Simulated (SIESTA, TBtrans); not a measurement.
# Transport through 5 layers of LiF(001) between Fe(100) leads (relaxed at zero bias, lead layers held), part 2 of 5

A study of how the conductance of 5 layers of LiF(001) between Fe(100) leads (relaxed at zero bias, lead layers held) changes with the level of theory. The current runs along the third cell vector; the first and last atoms are layers of the leads.

SIESTA 5.4.2 and TBtrans 5.4.2; PBE, numerical atomic orbitals (DZP), PseudoDojo norm-conserving files converted to PSML; other levels are named step by step (the session's first sound run).

So far. Step 2 (Relaxation with the leads held): The path lists 3 of the run's 4 geometries; the energy of the last one is missing from the table. From the first geometry to the last the energy changes by -0.0714 eV.

## Step 3: The electrode

This step: PBE, numerical atomic orbitals (DZP), PseudoDojo norm-conserving files converted to PSML; periodic bulk run (SIESTA 5.4.2).

System of this step: principal layer of the lead. The cell holds 6 atoms: 6 Fe. Cell: a = 2.830 Å, b = 2.830 Å, c = 8.490 Å, α = 90.0°, β = 90.0°, γ = 90.0°. The structure's axis is c.

The half-infinite leads enter through self-energies, which come from the Hamiltonian of one bulk principal layer. This run also gives the lead's Fermi level, to which the junction is matched.

ELEC.fdf reads:

```
SystemLabel ELEC
NumberOfAtoms 6
NumberOfSpecies 3
%block ChemicalSpeciesLabel
  1 26 Fe
  2 9 F
  3 3 Li
%endblock ChemicalSpeciesLabel
LatticeConstant 1.0 Ang
%block LatticeVectors
  2.830000 0.000000 0.000000
  0.000000 2.830000 0.000000
  0.000000 0.000000 8.490000
%endblock LatticeVectors
AtomicCoordinatesFormat Ang
%block AtomicCoordinatesAndAtomicSpecies
  0.000000 0.000000 0.707500 1
  1.415000 1.415000 2.122500 1
  0.000000 0.000000 3.537500 1
  1.415000 1.415000 4.952500 1
  0.000000 0.000000 6.367500 1
  1.415000 1.415000 7.782500 1
%endblock AtomicCoordinatesAndAtomicSpecies
%block DM.InitSpin
  1 2.50
  2 2.50
  3 2.50
  4 2.50
  5 2.50
  6 2.50
%endblock DM.InitSpin
XC.Functional GGA
XC.Authors PBE
PAO.BasisSize DZP
PAO.EnergyShift 0.01 Ry
PAO.SplitNorm 0.15
Mesh.Cutoff 300 Ry
ElectronicTemperature 300 K
Spin polarized
MaxSCFIterations 200
SCF.MustConverge true
SCF.DM.Tolerance 0.0001
SCF.H.Tolerance 0.001 eV
SCF.Mixer.Method Pulay
SCF.Mixer.Weight 0.05
SCF.Mixer.History 10
WriteMullikenPop 1
PAO.Polarization.NonPerturbative true
%block kgrid.MonkhorstPack
  10 0 0 0.0
  0 10 0 0.0
  0 0 12 0.0
%endblock kgrid.MonkhorstPack
Diag.ParallelOverK true
TS.HS.Save true
TS.DE.Save true
```

On the command line:

```sh
$ OMP_NUM_THREADS=1 mpirun -n 4 siesta ELEC.fdf > periodic.lead.out
```

Output:

```text
[set-up: chosen lines alone; mixer, timer, moment and ruler lines and repeats of a warning are left out throughout]
                           *  WELCOME TO SIESTA  *
reinit: Reading from file ELEC.fdf
reinit: System Label: ELEC
Semicore shell(s) with  8 electrons included in the valence for Fe
Semicore shell(s) with  2 electrons included in the valence for Li
%block PAO.Basis                 # Define Basis set
# WARNING: This information might be incomplete!
Fe                    5                    # Species label, number of l-shells
 n=3   0   1                         # n, l, Nzeta
   2.379
   1.000
 n=4   0   2                         # n, l, Nzeta
   6.575      4.796
   1.000      1.000
 n=3   1   1                         # n, l, Nzeta
   2.635
   1.000
 n=4   1   1                         # n, l, Nzeta
   6.575
   1.000
 n=3   2   2                         # n, l, Nzeta
   4.098      2.575
   1.000      1.000
F                     3                    # Species label, number of l-shells
 n=2   0   2                         # n, l, Nzeta
   3.215      2.050
   1.000      1.000
 n=2   1   2                         # n, l, Nzeta
   3.929      2.489
   1.000      1.000
 n=3   2   1                         # n, l, Nzeta
   3.929
   1.000
Li                    3                    # Species label, number of l-shells
 n=1   0   1                         # n, l, Nzeta
   2.447
   1.000
 n=2   0   2                         # n, l, Nzeta
   8.986      6.783
   1.000      1.000
 n=2   1   1                         # n, l, Nzeta
   8.986
   1.000
%endblock PAO.Basis
siesta: System type = bulk
initatomlists: Number of atoms, orbitals, and projectors:      6   114   108
redata: Spin configuration                          = collinear
redata: Mesh Cutoff                                 =   300.0000 Ry
redata: Max. number of SCF Iter                     =      200
Total number of electrons:    96.000000
siesta: k-grid: Number of k-points = 660
Attempting to read DM from file... Failed...
InitMesh: MESH = 30 x 30 x 90 = 81000
InitMesh: Mesh cutoff (required, used) =   300.000   310.579 Ry
[...]
iscf     Eharris(eV)        E_KS(eV)     FreeEng(eV)     dDmax    Ef(eV) dHmax(eV)
   scf:    1   -20381.368298   -20440.048893   -20440.059982  0.475369 -2.209516 11.373366
   scf:    2   -20449.030951   -20444.652220   -20444.663832  0.043651 -2.574338  9.788418
   scf:    3   -20460.742463   -20457.815958   -20457.829180  0.236741 -4.831752  0.725207
   scf:    4   -20457.658562   -20457.832666   -20457.846517  0.024425 -4.557237  0.845384
   scf:    5   -20458.079377   -20457.949096   -20457.963092  0.040020 -4.646375  0.310153
   scf:    6   -20457.978146   -20457.968395   -20457.982692  0.007377 -4.706254  0.057477
   scf:    7   -20457.971244   -20457.969821   -20457.984120  0.006964 -4.715805  0.030368
   scf:    8   -20457.968798   -20457.969661   -20457.984009  0.001794 -4.732223  0.047892
   scf:    9   -20457.970149   -20457.970004   -20457.984333  0.000801 -4.723089  0.004261
   scf:   10   -20457.970005   -20457.970004   -20457.984333  0.000055 -4.722985  0.003938
   scf:   11   -20457.969986   -20457.969996   -20457.984327  0.000164 -4.723678  0.007898
   scf:   12   -20457.970039   -20457.970021   -20457.984336  0.000212 -4.721644  0.001586
   scf:   13   -20457.970009   -20457.970016   -20457.984332  0.000209 -4.723428  0.004459
   scf:   14   -20457.970027   -20457.970022   -20457.984336  0.000182 -4.722310  0.000345
   scf:   15   -20457.970022   -20457.970022   -20457.984336  0.000004 -4.722329  0.000366
SCF Convergence by DM+H criterion
max |DM_out - DM_in|         :     0.0000037470
max |H_out - H_in|      (eV) :     0.0003657904
SCF cycle converged after 15 iterations
[...]
siesta: E_KS(eV) =           -20457.9700
[...]
Max    0.000000    constrained
[...]
siesta: Final energy (eV):
siesta:  Band Struct. =   -3498.850355
siesta:       Kinetic =    9405.909845
siesta:       Hartree =    4999.232672
siesta:         Edftu =       0.000000
siesta:       Eso     =       0.000000
siesta:    Ext. field =       0.000000
siesta:         Exch. =   -2746.903527
siesta:         Corr. =    -157.600973
siesta:     Bulk bias =       0.000000
siesta:   Exch.-corr. =   -2904.504501
siesta:  Ion-electron =  -19987.066088
siesta:       Ion-ion =  -11971.541950
siesta:       Ekinion =       0.000000
siesta: D3 dispersion =       0.000000
siesta:         Total =  -20457.970022
siesta:         Fermi =      -4.722329
[...]
WARNING: BASIS_ENTHALPY and BASIS_HARRIS_ENTHALPY files are deprecated. They will be removed in future releases.
[...]
Mulliken Atomic Populations:
Atom #   charge [q] valence [e]      Sz [e]  Species
     1     0.000000   16.000000    2.231032  Fe
     2    -0.000000   16.000000    2.231032  Fe
     3     0.000000   16.000000    2.231032  Fe
     4    -0.000000   16.000000    2.231032  Fe
     5     0.000000   16.000000    2.231032  Fe
     6    -0.000000   16.000000    2.231032  Fe
-------------------------------------------
 Total     0.000000               13.386195
[...]
Job completed
Job completed
```

Elapsed: 56 s, on 4 MPI ranks of Arm Neoverse V2, shared host; peak memory 0.77 GiB.

This step gave:

* free energy: -20457.9843 eV
* Fermi energy: -4.722 eV
* orbitals: 114
* largest coupling past the next principal layer: 0 eV

Mulliken moment by atom:

| atom | Mulliken moment (μB) |
| --- | --- |
| Fe1 | 2.23 |
| Fe2 | 2.23 |
| Fe3 | 2.23 |
| Fe4 | 2.23 |
| Fe5 | 2.23 |
| Fe6 | 2.23 |

SIESTA lists orbital radii in bohr. The longest on the lead's atoms, 6.58 bohr, is 3.48 Å, so two such orbitals overlap up to 6.96 Å; the nearest atoms of layers two apart are 10.11 Å apart. The projectors of the pseudopotentials let the Hamiltonian reach a little farther than the overlap.

The open system couples each principal layer to its neighbours alone. The stored Hamiltonian has no element past the next layer.

(Part 2 of 5 ends here.)

[Logs are printed without paths, hosts, clocks, repeated set-up lines and the standing remarks that a program may print on its own settings, such as how far it seeks lower states.]

[Hosts, paths, dates, database ids (printed as entryN), source tags and the programs' standing remarks are cut or masked in the printed files.]

[The hand estimate by Mott's formula is printed only where it lies within 25 % of the full integral.]
